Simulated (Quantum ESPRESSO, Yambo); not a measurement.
# Quasiparticle gap of Te2Mo (2H monolayer) in Yambo, part 2 of 3

Wanted: ground state, empty states, screening and self-energy for Te2Mo (2H monolayer).

Quantum ESPRESSO 7.5 and Yambo 5.3.0; PBE and many-body steps on it, plane waves. Known limits of the many-body steps: not at the basis limit; no spin-orbit coupling.

So far. Step 2 (Ground state): The gap is direct, at (0.333, 0.333, 0.000). Step 3 (Bands along the symmetry lines): The gap is 1.070 eV, as in the run before at this level.

**4. Empty states on the mesh, 6×6×1 mesh, 279 bands**

Level of this step: DFT, PBE, plane waves, norm-conserving pseudopotentials (Quantum ESPRESSO).

The sums over transitions need many empty states on a uniform mesh; this step solves for them.

pw.in

```
&control
  calculation = 'nscf'
  prefix = 'x'
  outdir = 'o'
  pseudo_dir = 'pseudo'
/
&system
  ibrav = 0
  nat = 3
  ntyp = 2
  ecutwfc = 88.0
  nbnd = 279
  force_symmorphic = .true.
/
&electrons
  conv_thr = 1e-9
  electron_maxstep = 80
  diago_full_acc = .true.
  diago_thr_init = 5e-6
/
ATOMIC_SPECIES
  Mo 95.95 Mo.upf
  Te 127.6 Te.upf
CELL_PARAMETERS angstrom
  3.5604220229 -0.0000000002 0.0000000000
  -1.7802110113 3.0834159202 0.0000000000
  0.0000000000 0.0000000000 17.0000000000
ATOMIC_POSITIONS crystal
  Mo 0.3333333333 0.6666666667 0.5000000000
  Te 0.6666666667 0.3333333333 0.6064934468
  Te 0.6666666667 0.3333333333 0.3935065532
K_POINTS automatic
  6 6 1 0 0 0
```

Command:

```sh
> OMP_NUM_THREADS=1 mpirun -n 4 pw.x -nk 4 -in pw.in > pw.out
```

What it wrote:

```text
[banner, memory and clock lines left out]
Program PWSCF v.7.5 starts

     Atomic positions and unit cell read from directory:
     o/x.save/

     Message from routine setup:
     using ibrav=0 with symmetry is DISCOURAGED, use correct ibrav instead

     G-vector sticks info

     bravais-lattice index     =            0
     lattice parameter (alat)  =       6.7282  a.u.
     unit-cell volume          =    1259.4447 (a.u.)^3
     number of atoms/cell      =            3
     number of atomic types    =            2
     number of electrons       =        62.00
     number of Kohn-Sham states=          279
     kinetic-energy cutoff     =      88.0000  Ry
     charge density cutoff     =     352.0000  Ry
     Exchange-correlation= PBE
                           (   1   4   3   4   0   0   0)

     celldm(1)=   6.728223  celldm(2)=   0.000000  celldm(3)=   0.000000
     celldm(4)=   0.000000  celldm(5)=   0.000000  celldm(6)=   0.000000

     crystal axes: (cart. coord. in units of alat)
               a(1) = (   1.000000  -0.000000   0.000000 )
               a(2) = (  -0.500000   0.866025   0.000000 )
               a(3) = (   0.000000   0.000000   4.774715 )

     reciprocal axes: (cart. coord. in units 2 pi/alat)
               b(1) = (  1.000000  0.577350 -0.000000 )
               b(2) = (  0.000000  1.154701 -0.000000 )
               b(3) = ( -0.000000 -0.000000  0.209437 )
     Pseudo is Norm-conserving + core correction, Zval = 14.0
     Generated using ONCVPSP code by D. R. Hamann
     Using radial grid of 1640 points,  6 beta functions with:
     Pseudo is Norm-conserving + core correction, Zval = 24.0
     Generated using ONCVPSP code by D. R. Hamann
     Using radial grid of 1294 points,  8 beta functions with:
     Mo               14.00    95.95000     Mo( 1.00)
     Te               24.00   127.60000     Te( 1.00)

     12 Sym. Ops. (no inversion) found

   Cartesian axes

     site n.     atom                  positions (alat units)
         1        Mo     tau(   1) = (  -0.0000000   0.5773503   2.3873574  )
         2        Te     tau(   2) = (   0.5000000   0.2886751   2.8958333  )
         3        Te     tau(   3) = (   0.5000000   0.2886751   1.8788816  )

     number of k points=     7
                       cart. coord. in units 2pi/alat
        k(    1) = (   0.0000000   0.0000000   0.0000000), wk =   0.0555556
        k(    2) = (   0.0000000   0.1924501   0.0000000), wk =   0.3333333
        k(    3) = (   0.0000000   0.3849002   0.0000000), wk =   0.3333333
        k(    4) = (  -0.0000000  -0.5773503   0.0000000), wk =   0.1666667
        k(    5) = (   0.1666667   0.2886751   0.0000000), wk =   0.3333333
        k(    6) = (   0.1666667   0.4811252   0.0000000), wk =   0.6666667
        k(    7) = (   0.3333333   0.5773503   0.0000000), wk =   0.1111111

     Dense  grid:   140345 G-vectors     FFT dimensions: (  45,  45, 192)

     The potential is recalculated from file :
     o/x.save/charge-density

     Starting wfcs are   36 randomized atomic wfcs +  243 random wfcs

     Band Structure Calculation

     End of band structure calculation

          k = 0.0000 0.0000 0.0000 ( 17477 PWs)   bands (ev):

  -156.5656-156.5656-106.6138-106.6138-106.6138-106.6138-106.5440-106.5440
   -58.1082 -33.9132 -33.9132 -33.9031 -33.9031 -33.8503 -33.8503 -33.8402
   -33.8402 -33.8281 -33.8198 -32.2483 -32.1233 -32.1233  -9.9051  -8.9848
    -2.2916   0.9034   0.9773   0.9773   1.7380   1.7380   2.1615   5.6279
[...]
[... 23 further rows ...]
[...]
68.1025  68.4324  68.4324  68.5826  68.5826  68.7254  68.7290

          k = 0.0000 0.1925 0.0000 ( 17487 PWs)   bands (ev):

  -156.5656-156.5656-106.6139-106.6139-106.6139-106.6139-106.5440-106.5440
[...]
[... 23 further rows ...]
[...]
67.1980  67.2678  67.6522  67.7225  67.8148  68.1355  68.3242

          k = 0.0000 0.3849 0.0000 ( 17548 PWs)   bands (ev):

  -156.5656-156.5656-106.6140-106.6140-106.6139-106.6139-106.5440-106.5440
[...]
22.8117  22.8600  23.1516  23.3295  23.8069  24.4391  24.6463  24.9279
     [... 23 further rows ...]
    66.2498  66.5808  66.6600  66.9324  66.9787  67.3110  67.7152  67.8613
    68.2847  68.4269  68.5847  68.8528  69.2028  69.2127  69.3393

          k =-0.0000-0.5774 0.0000 ( 17560 PWs)   bands (ev):

     [... further k-points ...]

     highest occupied, lowest unoccupied level (ev):     2.6091    3.6787

     XML data file, pseudopotentials, collected wavefunctions
```

The job ended after 4.1 min (4 MPI ranks of Intel Xeon Platinum 8259CL at 2.50GHz (Skylake/Cascade Lake), shared host; peak memory 2 GiB).

Numbers from this step:

```
gap                                                           : 1.070 eV
k of the valence top                                          : 0.3333, 0.3333, 0
k of the conduction bottom                                    : 0.3333, 0.3333, 0
least direct gap                                              : 1.070 eV
k points computed                                             : 7
lowest point of the top converged band, above the valence top : 65.7151 eV
```

On this mesh the gap is 1.070 eV.

**5. Conversion and set-up**

This step: Yambo 5.3.0; conversion and set-up on PBE, plane waves, norm-conserving pseudopotentials.

The states are converted to the many-body program's format and the q mesh is built.

Command:

```sh
> (cd o/x.save; p2y > p2y.log; mv SAVE ../..); yambo > setup.log
```

What it wrote:

```text
 Yambo, version 5.3.0

 [02] CORE Variables Setup
 =========================

  [02.01] Unit cells
  ==================

  Cell kind             :  HCP
  Atoms in the cell     :  Mo  Te
  number of Mo atoms    :  1
  number of Te atoms    :  2

  List of atomic masses
  Mass of Mo    :  95.95000
  Mass of Te    :  127.6000

  List of atomic coordinates    : [cc]
  Mo1       : -0.14744E-09   3.8845       16.063      order 1
  Te1       :   3.36411   1.94227  19.48381  order 2
  Te2       :   3.36411   1.94227  12.64153  order 3

  Alat factors          :   6.72822   5.82681  32.12534 [a.u.]
  Direct lattice volume :   1259.44    [a.u.]
  Direct lattice vectors:  A[ 1 ]  A[ 2 ]  A[ 3 ]
   A[ 1 ]:   1.0000     -0.64863E-10   0.0000      [iru]
    6.7282     -0.37795E-09   0.0000      [cc]
   A[ 2 ]: -0.500000  1.000000  0.000000  [iru]
  -3.364111  5.826812  0.000000  [cc]
   A[ 3 ]:  0.000000  0.000000  1.000000  [iru]
    0.00000   0.00000  32.12534  [cc]

  Recip. lattice volume :  0.196952 [a.u.]
  Recip. lattice vectors:  B[ 1 ]  B[ 2 ]  B[ 3 ]
   B[ 1 ]:  1.000000  0.500000  0.000000  [iku]
   0.933855  0.539162 -0.000000  [cc]
   B[ 2 ]:  0.64863E-10   1.0000       0.0000      [iku]
   0.60573E-10   1.0783      -0.0000      [cc]
   B[ 3 ]:  0.000000  0.000000  1.000000  [iku]
  -0.000000 -0.000000  0.195583  [cc]

  [02.02] Symmetries
  ==================

  Inversion symmetry    : yes
  Spatial inversion     : no
  Inversion index       :  13
  K-space Time-reversal : yes
  Magnetic symmetries   : no
  Time-reversal derived K-space symmetries:  13  24
  Group table correct   : yes
  Symmetries units      :  [cc]

   [S  1]:   1.0000     -0.77661E-26   0.0000      0.59343E-16   1.0000       0.0000       0.0000       0.0000       1.0000
   [S  2]:  -1.0000      0.11235E-09   0.0000      0.97295E-10   1.0000       0.0000       0.0000       0.0000      -1.0000
   [S  3]: -0.500000  0.866025  0.000000 -0.866025 -0.500000  0.000000  0.000000  0.000000  1.000000
[...]
[S  9]: -0.500000 -0.866025  0.000000  0.866025 -0.500000  0.000000  0.000000  0.000000 -1.000000
   [S 10]: -0.500000  0.866025  0.000000 -0.866025 -0.500000  0.000000  0.000000  0.000000 -1.000000
     [... 12 further rows ...]
   [S*23]: -0.500000 -0.866025 -0.000000 -0.866025  0.500000 -0.000000 -0.000000 -0.000000 -1.000000
   [S*24]: -0.500000  0.866025 -0.000000  0.866025  0.500000 -0.000000 -0.000000 -0.000000 -1.000000

  [02.03] Reciprocal space
  ========================

  nG shells         :   6374
  nG charge         :  140345
  nG WFs            :  21027
  nC WFs            :  17598
  G-vecs. in first 80 shells:  [ Number ]
     1    3    5    7    9   11   17   29   41
    43   55   67   69   81   83   95  107  109
   115  127  139  151  153  165  177  189  201
[...]
777   789   801   803   815   827   851   863
  ...
[...]
K/Q-points units:
  rlu = crystal or reduced units; cc = cartesian coordinates; iku = interal k-units

  K [1]          [rlu]:  0.000000  0.000000  0.000000
         WF components:  17477
  K [2]          [rlu]: -0.84849E-26  0.16667       0.0000
         WF components:  17487
  K [3]          [rlu]: -0.49010E-27  0.33333       0.0000
         WF components:  17548
  K [4]          [rlu]:  0.84307E-27 -0.50000       0.0000
         WF components:  17560
  K [5]          [rlu]:  0.166667  0.166667  0.000000
         WF components:  17534
  K [6]          [rlu]:  0.166667  0.333333  0.000000
         WF components:  17593
  K [7]          [rlu]:  0.333333  0.333333  0.000000
         WF components:  17598

  [02.05] Energies & Occupations
  ==============================

  [X] === General ===
  [X] Electronic Temperature                        :  0.000000  0.000000 [eV K]
  [X] Bosonic    Temperature                        :  0.000000  0.000000 [eV K]
  [X] Finite Temperature mode                       : no
  [X] El. density                                   :  0.33221E+24 [cm-3]
  [X] Fermi Level                                   :  2.609119 [eV]

  [X] === Gaps and Widths ===
  [X] Conduction Band Min                           :  1.069542 [eV]
  [X] Valence Band Max                              :  0.000000 [eV]
  [X] Filled Bands                                  :  31
  [X] Empty Bands                                   :   32  279
  [X] Direct Gap                                    :  1.069542 [eV]
  [X] Direct Gap localized at k                     :   7
  [X] Indirect Gap                                  :  1.069542 [eV]
  [X] Indirect Gap between kpts                     :   7   7
  [X] Last valence band width                       :  0.685568 [eV]
  [X] 1st conduction band width                     :  1.949223 [eV]

  E @ K [1]:  [eV]
  -159.1747 -159.1747 -109.2230 -109.2230 -109.2230 -109.2230 -109.1531 -109.1531
[...]
occ @ K [1]
[...]
E @ K [2]:  [eV]
[...]
occ @ K [2]
[...]
E @ K [3]:  [eV]
[...]
occ @ K [3]
[...]
E @ K [4]:  [eV]
[...]
occ @ K [4]
[...]
E @ K [5]:  [eV]
[...]
occ @ K [5]
[...]
E @ K [6]:  [eV]
[...]
occ @ K [6]
[...]
E @ K [7]:  [eV]
[...]
occ @ K [7]
[...]
0.000000  0.000000  0.000000  0.000000  0.000000  0.000000  0.000000  0.000000
   0.000000  0.000000  0.000000  0.000000  0.000000  0.000000  0.000000  0.000000

 [03] Transferred momenta grid and indexing
 ==========================================

 IBZ Q-points                                      :   7
 BZ  Q-points                                      :   36

 K/Q-points units:
 rlu = crystal or reduced units; cc = cartesian coordinates; iku = interal k-units

 Q [1]          [rlu]:  0.000000  0.000000  0.000000
 Q [2]          [rlu]:  0.11421E-16  0.16667       0.0000
 Q [3]          [rlu]:  0.22841E-16  0.33333       0.0000
 Q [4]          [rlu]: -0.34262E-16 -0.50000       0.0000
 Q [5]          [rlu]:  0.166667  0.166667  0.000000
 Q [6]          [rlu]:  0.166667  0.333333  0.000000
 Q [7]          [rlu]:  0.333333  0.333333  0.000000

  [03.01] X indexes
  =================

   [03.01.01] Sigma indexes
   ========================

 [06] Game Over & Game summary
```

[end of part 2 of 3]

[Paths, hosts, dates, memory and timing lines, banners, echoed tables and standing remarks are left out of the program output.]

[Logs are printed without paths, hosts, clocks, repeated set-up lines and the standing remarks that a program may print on its own settings, such as how far it seeks lower states.]

[Runs of the session that timed out or met a known fault of the program may be left out.]

[Hosts, paths, dates, database ids (printed as entryN), source tags and the programs' standing remarks are cut or masked in the printed files.]
